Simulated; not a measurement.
## CdF2 monolayer (1T): vibrational entropy S against temperature, fitted and tested on a withheld row

System: CdF2 monolayer (1T), 1 Cd and 2 F in the cell. Cell as run: a = 3.439, b = 3.439, c = 27.600 Å, angles 90.0, 90.0, 120.0°, 3 atoms. From the study “Lattice dynamics of CdF2 monolayer (1T)”.

Method: DFT LDA, scalar-relativistic, plane waves, PAW. Settings shared by all rows: cutoff 420 eV, 12×12×1 k-mesh, 6×6×1 q-mesh, fixed occupations. Values taken over the cell's volume include its vacuum. The program's warnings: phonon interpolation lacks quadrupole term and symmetry narrowed by fft grid. Without the field, the optical modes at Γ span 258 to 325 cm⁻¹. In a sheet or slab the interpolated bending branch near Γ is rough, since the rotational sum rule isn't imposed. The starting cell was built on a prototype and not taken from a measurement. These are harmonic frequencies at zero temperature: anharmonic shifts, linewidths and thermal expansion are left out.

Harmonic thermodynamic functions per atom, from the density of states. Interpolated from a 6×6×1 q mesh.

Computed values, one withheld:

| temperature (K) | vibrational entropy S (J/mol-atom/K) |
| --- | --- |
| 0 | 0.00 |
| 100 | 10.49 |
| 200 | 21.33 |
| 300 | 29.78 |
| 400 | 36.32 |
| 500 | ? |
| 600 | 45.95 |
| 700 | 49.69 |
| 800 | 52.95 |
| 900 | 55.84 |
| 1000 | 58.44 |

What vibrational entropy S should the row at temperature = 500 K hold? Fit a suitable law to the other rows.

**Law.** At high temperature the harmonic entropy is S = 3R [ln(T/θ₀) + 1] + b/T², with kθ₀ the geometric mean of ħω, so S − 3R ln T is a straight line in 1/T² (3R = 24.943 J/(mol K), T in K). Only rows from 300 K up are used. In symbols, S − 3R ln T = c0 + c1 (10⁴/T²), with vibrational entropy S in J/mol-atom/K.

**Fit.** Least squares on 7 rows: the means are 0.0371096 for 10⁴/T² and -113.49 for S − 3R ln T; the sums about the means are Sxx = 0.00829651 and Sxy = 0.113016. So c1 = Sxy/Sxx = 13.6222 and c0 = -113.49 − c1 × 0.0371096 = -113.996.

| temperature (K) | 10⁴/T² | S − 3R ln T | computed | fit | computed − fit |
| --- | --- | --- | --- | --- | --- |
| 300 | 0.11111 | -112.4917 | 29.78 | 29.789 | -0.009 |
| 400 | 0.0625 | -113.1275 | 36.32 | 36.303 | 0.017 |
| 600 | 0.027778 | -113.6112 | 45.95 | 45.944 | 0.006 |
| 700 | 0.020408 | -113.7162 | 49.69 | 49.688 | 0.002 |
| 800 | 0.015625 | -113.7869 | 52.95 | 52.954 | -0.004 |
| 900 | 0.012346 | -113.8349 | 55.84 | 55.847 | -0.007 |
| 1000 | 0.01 | -113.8629 | 58.44 | 58.443 | -0.003 |

The intercept is 3R (1 − ln θ₀), so θ₀ = exp(1 − c0/3R) = 262 K, or 182 cm⁻¹.

**Prediction.** At temperature = 500 K, 10⁴/T² = 0.04, the fit gives S − 3R ln T = -113.4511, so the law predicts 41.562 J/mol-atom/K. The computed value is 41.57 J/mol-atom/K, 0.008 above the prediction (under 0.1 % of it). The row lies between fitted rows, so this is an interpolation.

Cost of the run (DFPT phonons, LDA, CdF2, 3 atoms, k-mesh 12×12×1, cutoff 420 eV, q-mesh 6×6×1): 7.7 min of wall time on 8 threads of Intel Xeon Platinum 8488C (Sapphire Rapids), shared host.

[Hosts, paths, dates, database ids (printed as entryN), source tags and the programs' standing remarks are cut or masked in the printed files.]
